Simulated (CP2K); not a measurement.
**Inner-shell spectrum of oxamide**

Where do the core excitations of oxamide lie (C K edge), and which settings decide that?

Main program and level: CP2K 2026.2; linear-response TDDFT with core-valence separation, all-electron GAPW.

This is a report of a sequence of runs, with most program output left out.

### 1. Set-up

Bond lengths: N1–C2 1.366 Å, C2–O3 1.221 Å, C2–C4 1.546 Å, C4–N5 1.366 Å, C4–O6 1.221 Å, N1–H7 1.014 Å, N1–H8 1.009 Å, N5–H9 1.014 Å, N5–H10 1.009 Å. Angles: N1–C2–O3 124.4°, N1–C2–C4 114.5°, O3–C2–C4 121.2°, C2–N1–H7 119.7°, C2–N1–H8 119.8°, H7–N1–H8 120.5°, C2–C4–N5 114.5°, C2–C4–O6 121.2°, N5–C4–O6 124.4°, C4–N5–H9 119.7°, C4–N5–H10 119.8°, H9–N5–H10 120.5°.

### 2. Geometry

The start structure is a rough guess, built from the bonding pattern.

The input, run.inp:

```
&GLOBAL
  PROJECT mol
  RUN_TYPE GEO_OPT
  PRINT_LEVEL LOW
  PREFERRED_DIAG_LIBRARY SCALAPACK
&END GLOBAL
&MOTION
  &GEO_OPT
    OPTIMIZER BFGS
    MAX_ITER 60
    MAX_FORCE 6.0E-4
    MAX_DR 6.0E-3
    RMS_DR 3.0E-3
  &END GEO_OPT
&END MOTION
&FORCE_EVAL
  &DFT
    BASIS_SET_FILE_NAME BASIS_MOLOPT_UZH
    POTENTIAL_FILE_NAME POTENTIAL_UZH
    CHARGE 0
    &MGRID
      CUTOFF 320
      REL_CUTOFF 40
    &END MGRID
    &SCF
      EPS_SCF 1.0E-6
      MAX_SCF 60
    &END SCF
    &XC
      &XC_FUNCTIONAL PBE
      &END XC_FUNCTIONAL
    &END XC
  &END DFT
  &SUBSYS
    &CELL
      ABC 13 13 13
      PERIODIC XYZ
    &END CELL
    &TOPOLOGY
      &CENTER_COORDINATES
      &END CENTER_COORDINATES
    &END TOPOLOGY
    &COORD
      N     1.807000   -0.148600   -0.231200
      C     0.566300   -0.465700    0.245600
      O     0.334800   -1.399300    0.998200
      C    -0.566300    0.465700   -0.245600
      N    -1.807000    0.148600    0.231200
      O    -0.334800    1.399300   -0.998200
      H     1.918600    0.644000   -0.853900
      H     2.605400   -0.703800    0.038200
      H    -1.918600   -0.644000    0.853900
      H    -2.605400    0.703800   -0.038200
    &END COORD
    &KIND N
      BASIS_SET TZV2P-MOLOPT-PBE-GTH-q5
      POTENTIAL GTH-PBE-q5
    &END KIND
    &KIND C
      BASIS_SET TZV2P-MOLOPT-PBE-GTH-q4
      POTENTIAL GTH-PBE-q4
    &END KIND
    &KIND O
      BASIS_SET TZV2P-MOLOPT-PBE-GTH-q6
      POTENTIAL GTH-PBE-q6
    &END KIND
    &KIND H
      BASIS_SET TZV2P-MOLOPT-PBE-GTH-q1
      POTENTIAL GTH-PBE-q1
    &END KIND
  &END SUBSYS
&END FORCE_EVAL
```

Command:

```
$ OMP_NUM_THREADS=2 cp2k.psmp -i run.inp -o run.out
```

The job ended after 5.7 min (2 threads of Arm Neoverse V2, shared host; peak memory 1.1 GiB; 9.3 min of CPU time).

The optimisation converged. Bond lengths (Å): N1–C2 1.353, C2–O3 1.238, C2–C4 1.555, C4–N5 1.353, C4–O6 1.238, N–H 1.012 to 1.017.

### 3. C K edge, PBEh(45%), aug-cc-pVDZ

One atom of each bonding pattern is excited: C2 (bonded to C, N and O), counted 2 times.

The input, run.inp:

```
&GLOBAL
  PROJECT mol
  RUN_TYPE ENERGY
  PRINT_LEVEL LOW
  PREFERRED_DIAG_LIBRARY SCALAPACK
&END GLOBAL
&FORCE_EVAL
  &DFT
    BASIS_SET_FILE_NAME EMSL_BASIS_SETS
    POTENTIAL_FILE_NAME POTENTIAL
    AUTO_BASIS RI_XAS MEDIUM
    CHARGE 0
    &MGRID
      CUTOFF 300
      REL_CUTOFF 50
      NGRIDS 5
    &END MGRID
    &QS
      METHOD GAPW
    &END QS
    &POISSON
      PERIODIC NONE
      PSOLVER WAVELET
    &END POISSON
    &SCF
      SCF_GUESS ATOMIC
      EPS_SCF 1.0E-07
      MAX_SCF 60
    &END SCF
    &XC
      &XC_FUNCTIONAL
        &HYB_GGA_XC_PBEH
          _BETA 0.45
        &END HYB_GGA_XC_PBEH
      &END XC_FUNCTIONAL
      &HF
        FRACTION 0.45
        &MEMORY
          MAX_MEMORY 3600
        &END MEMORY
      &END HF
    &END XC
    &XAS_TDP
      &DONOR_STATES
        DEFINE_EXCITED BY_INDEX
        ATOM_LIST 2
        STATE_TYPES 1s
        N_SEARCH 6
        LOCALIZE
      &END DONOR_STATES
      TAMM_DANCOFF T
      N_EXCITED 30
      GRID C 150 200
      &KERNEL
        RI_REGION 3
        &XC_FUNCTIONAL
          &HYB_GGA_XC_PBEH
            _BETA 0.45
          &END HYB_GGA_XC_PBEH
        &END XC_FUNCTIONAL
        &EXACT_EXCHANGE
          FRACTION 0.45
        &END EXACT_EXCHANGE
      &END KERNEL
    &END XAS_TDP
    &LOCALIZE
    &END LOCALIZE
  &END DFT
  &SUBSYS
    &CELL
      ABC 14 14 14
      PERIODIC NONE
    &END CELL
    &TOPOLOGY
      &CENTER_COORDINATES
      &END CENTER_COORDINATES
    &END TOPOLOGY
    &COORD
      N     1.766634   -0.095813   -0.266569
      C     0.569600   -0.472420    0.238899
      O     0.361663   -1.435993    0.987120
      C    -0.569600    0.472420   -0.238899
      N    -1.766634    0.095813    0.266569
      O    -0.361663    1.435993   -0.987120
      H     1.790093    0.718300   -0.875050
      H     2.603399   -0.621454   -0.046046
      H    -1.790093   -0.718300    0.875050
      H    -2.603399    0.621454    0.046046
    &END COORD
    &KIND N
      BASIS_SET aug-cc-pVDZ
      POTENTIAL ALL
    &END KIND
    &KIND C
      BASIS_SET aug-cc-pVDZ
      POTENTIAL ALL
    &END KIND
    &KIND O
      BASIS_SET aug-cc-pVDZ
      POTENTIAL ALL
    &END KIND
    &KIND H
      BASIS_SET aug-cc-pVDZ
      POTENTIAL ALL
    &END KIND
  &END SUBSYS
&END FORCE_EVAL
```

Run time: 73 s. Hardware: 2 threads; peak memory 2 GiB; 2 min of CPU time.

174 basis functions. The leading line of an atom is its first one with 35 % of the strongest within 2.5 eV of its lowest line over the strength cut. The first lines with a strength over 0.0015, states within 0.01 eV together:

```csv
atom,energy (eV),states,"strength, one atom"
"C2 (bonded to C, N and O), 2 alike",282.88,1,0.0619
,287.69,1,0.0018
,287.97,1,0.0210
,288.19,1,0.0037
,288.93,1,0.0030
,289.62,1,0.0017
,290.20,1,0.0042
```

On this uncorrected scale the thresholds (GW2X ionisation energy less its shift, from the run below) lie at C2 289.6 eV; lines above them are discretised continuum.

Broadened with Gaussians of full width 0.5 eV, alike atoms added (oscillator strength per eV; rows of zeros left out):

```csv
E (eV),sum
282.25,0.003
282.50,0.047
282.75,0.191
283.00,0.198
283.25,0.053
283.50,0.004
287.25,0.001
287.50,0.012
287.75,0.055
288.00,0.089
288.25,0.046
288.50,0.010
288.75,0.009
289.00,0.012
289.25,0.007
289.50,0.007
289.75,0.007
290.00,0.015
290.25,0.043
290.50,0.082
290.75,0.087
291.00,0.048
291.25,0.039
291.50,0.039
291.75,0.025
292.00,0.028
292.25,0.064
292.50,0.064
292.75,0.034
293.00,0.019
293.25,0.035
293.50,0.053
293.75,0.058
294.00,0.049
294.25,0.015
294.50,0.006
294.75,0.011
```

### 4. GW2X correction, C K edge

Changed: GW2X switched on. The orbitals of the earlier run with this functional and basis are copied in, so most of the SCF is skipped.

run.inp, as its differences from that of step 3:

```diff
@@ -25,3 +25,3 @@
     &SCF
-      SCF_GUESS ATOMIC
+      SCF_GUESS RESTART
       EPS_SCF 1.0E-07
@@ -64,2 +64,4 @@
       &END KERNEL
+      &GW2X
+      &END GW2X
     &END XAS_TDP
```

The job ended after 21 s (2 threads; peak memory 2 GiB).

The closing ENERGY line (-336.763 Ha) differs from the SCF total energy (-338.303 Ha); it is printed after the GW2X step and isn't used here.

Against PBEh(45%) in aug-cc-pVDZ, the leading line moves by +6.50 eV, to 289.38 eV.

```csv
atom,GW2X shift (eV),core ionisation energy (eV),leading line (eV),term value (eV)
C2,6.50,296.05,289.38,6.67
```

### 5. Another functional, C K edge

Changed: functional from PBEh(45%) to PBEh(60%).

run.inp, as its differences from that of step 3:

```diff
@@ -32,3 +32,3 @@
         &HYB_GGA_XC_PBEH
-          _BETA 0.45
+          _BETA 0.60
         &END HYB_GGA_XC_PBEH
@@ -36,3 +36,3 @@
       &HF
-        FRACTION 0.45
+        FRACTION 0.6
         &MEMORY
@@ -57,3 +57,3 @@
           &HYB_GGA_XC_PBEH
-            _BETA 0.45
+            _BETA 0.60
           &END HYB_GGA_XC_PBEH
@@ -61,3 +61,3 @@
         &EXACT_EXCHANGE
-          FRACTION 0.45
+          FRACTION 0.6
         &END EXACT_EXCHANGE
```

Elapsed: 70 s, on 2 threads; peak memory 2 GiB; 1.9 min of CPU time.

Against PBEh(45%) in aug-cc-pVDZ, the leading line moves by +3.72 eV, to 286.60 eV; the strength of C2's goes from 0.0619 to 0.0745. The next line of C2 over the strength cut lies 6.31 eV higher, against 4.81.

### 6. GW2X on another functional, C K edge

Changed: functional from PBEh(45%) to PBEh(60%) and GW2X switched on. The orbitals of the earlier run with this functional and basis are copied in, so most of the SCF is skipped.

run.inp, as its differences from that of step 3:

```diff
@@ -25,3 +25,3 @@
     &SCF
-      SCF_GUESS ATOMIC
+      SCF_GUESS RESTART
       EPS_SCF 1.0E-07
@@ -32,3 +32,3 @@
         &HYB_GGA_XC_PBEH
-          _BETA 0.45
+          _BETA 0.60
         &END HYB_GGA_XC_PBEH
@@ -36,3 +36,3 @@
       &HF
-        FRACTION 0.45
+        FRACTION 0.6
         &MEMORY
@@ -57,3 +57,3 @@
           &HYB_GGA_XC_PBEH
-            _BETA 0.45
+            _BETA 0.60
           &END HYB_GGA_XC_PBEH
@@ -61,5 +61,7 @@
         &EXACT_EXCHANGE
-          FRACTION 0.45
+          FRACTION 0.6
         &END EXACT_EXCHANGE
       &END KERNEL
+      &GW2X
+      &END GW2X
     &END XAS_TDP
```

The job ended after 22 s (2 threads; peak memory 2 GiB).

The closing ENERGY line (-336.772 Ha) differs from the SCF total energy (-338.309 Ha); it is printed after the GW2X step and isn't used here.

Against PBEh(45%) in aug-cc-pVDZ, the leading line moves by +4.87 eV, to 287.75 eV. The next line of C2 over the strength cut lies 6.31 eV higher, against 4.81.

```csv
atom,GW2X shift (eV),core ionisation energy (eV),leading line (eV),term value (eV)
C2,1.15,296.42,287.75,8.67
```

### 7. Another basis, C K edge

Changed: basis from aug-cc-pVDZ to aug-pc-1.

run.inp, as its differences from that of step 3:

```diff
@@ -90,3 +90,3 @@
     &KIND N
-      BASIS_SET aug-cc-pVDZ
+      BASIS_SET aug-pc-1
       POTENTIAL ALL
@@ -94,3 +94,3 @@
     &KIND C
-      BASIS_SET aug-cc-pVDZ
+      BASIS_SET aug-pc-1
       POTENTIAL ALL
@@ -98,3 +98,3 @@
     &KIND O
-      BASIS_SET aug-cc-pVDZ
+      BASIS_SET aug-pc-1
       POTENTIAL ALL
@@ -102,3 +102,3 @@
     &KIND H
-      BASIS_SET aug-cc-pVDZ
+      BASIS_SET aug-pc-1
       POTENTIAL ALL
```

It took 71 s on 2 threads; peak memory 2 GiB; 2 min of CPU time.

Against PBEh(45%) in aug-cc-pVDZ, the leading line moves by -0.21 eV, to 282.67 eV; the strength of C2's goes from 0.0619 to 0.0661.

```csv
atom,energy (eV),states,"strength, one atom"
"C2 (bonded to C, N and O), 2 alike",282.67,1,0.0661
,287.45,1,0.0019
,287.75,1,0.0214
,287.94,1,0.0037
```

### 8. Full TDDFT, C K edge

Changed: the Tamm–Dancoff approximation dropped. The orbitals of the earlier run with this functional and basis are copied in, so most of the SCF is skipped.

run.inp, as its differences from that of step 3:

```diff
@@ -25,3 +25,3 @@
     &SCF
-      SCF_GUESS ATOMIC
+      SCF_GUESS RESTART
       EPS_SCF 1.0E-07
@@ -50,3 +50,3 @@
       &END DONOR_STATES
-      TAMM_DANCOFF T
+      TAMM_DANCOFF F
       N_EXCITED 30
```

Wall time 20 s (2 threads); peak memory 2 GiB; 32 s of CPU time.

Against PBEh(45%) in aug-cc-pVDZ, the leading lines stay where they were.

### 9. Another input, C K edge

In this try the input is made faulty on purpose, to show what that does.

run.inp, as its differences from that of step 3:

```diff
@@ -25,3 +25,3 @@
     &SCF
-      SCF_GUESS ATOMIC
+      SCF_GUESS RESTART
       EPS_SCF 1.0E-07
@@ -51,3 +51,3 @@
       TAMM_DANCOFF T
-      N_EXCITED 30
+      N_EXCITED 2
       GRID C 150 200
```

Elapsed: 20 s, on 2 threads; peak memory 2 GiB.

The input has a fault: far too few excited states. Against PBEh(45%) in aug-cc-pVDZ, the leading lines stay where they were.

```csv
atom,energy (eV),states,"strength, one atom"
"C2 (bonded to C, N and O), 2 alike",282.88,1,0.0619
,287.69,1,0.0018
```

### 10. The C K edge level by level

```csv
level,exact exchange (%),C2 (eV)
PBEh(45%),45,282.88
PBEh(60%),60,286.60
PBEh(45%) + GW2X,45,289.38
PBEh(60%) + GW2X,60,287.75
```

Leading lines.

### 11. What came out

```yaml
c_1s_ionisation_energy_pbeh_45_gw2x: C2 296.05 eV
c_k_edge_leading_lines_pbeh_45_gw2x: C2 289.38 eV
```

With GW2X the ionisation energy of C2 follows the functional less (296.05 and 296.42 eV) than the term value does (6.67 and 8.67 eV). At the C K edge the leading line of C2 moves from 282.9 eV (PBEh(45%)) to 286.6 eV (PBEh(60%)); with GW2X it lies at 289.4 eV (PBEh(45%)) and 287.8 eV (PBEh(60%)). Lines are vertical, at one geometry, with no vibrational structure. GW2X ionisation energies and lines can be off by 1 to 2 eV either way, and a good line position may hide errors that cancel. These values hold no scalar relativity, about 0.1 eV for C 1s. Rydberg lines, and the discretised continuum above threshold, depend on the basis and the box.

[Logs are printed without paths, hosts, clocks, repeated set-up lines and the standing remarks that a program may print on its own settings, such as how far it seeks lower states.]

[Hosts, paths, dates, database ids (printed as entryN), source tags and the programs' standing remarks are cut or masked in the printed files.]
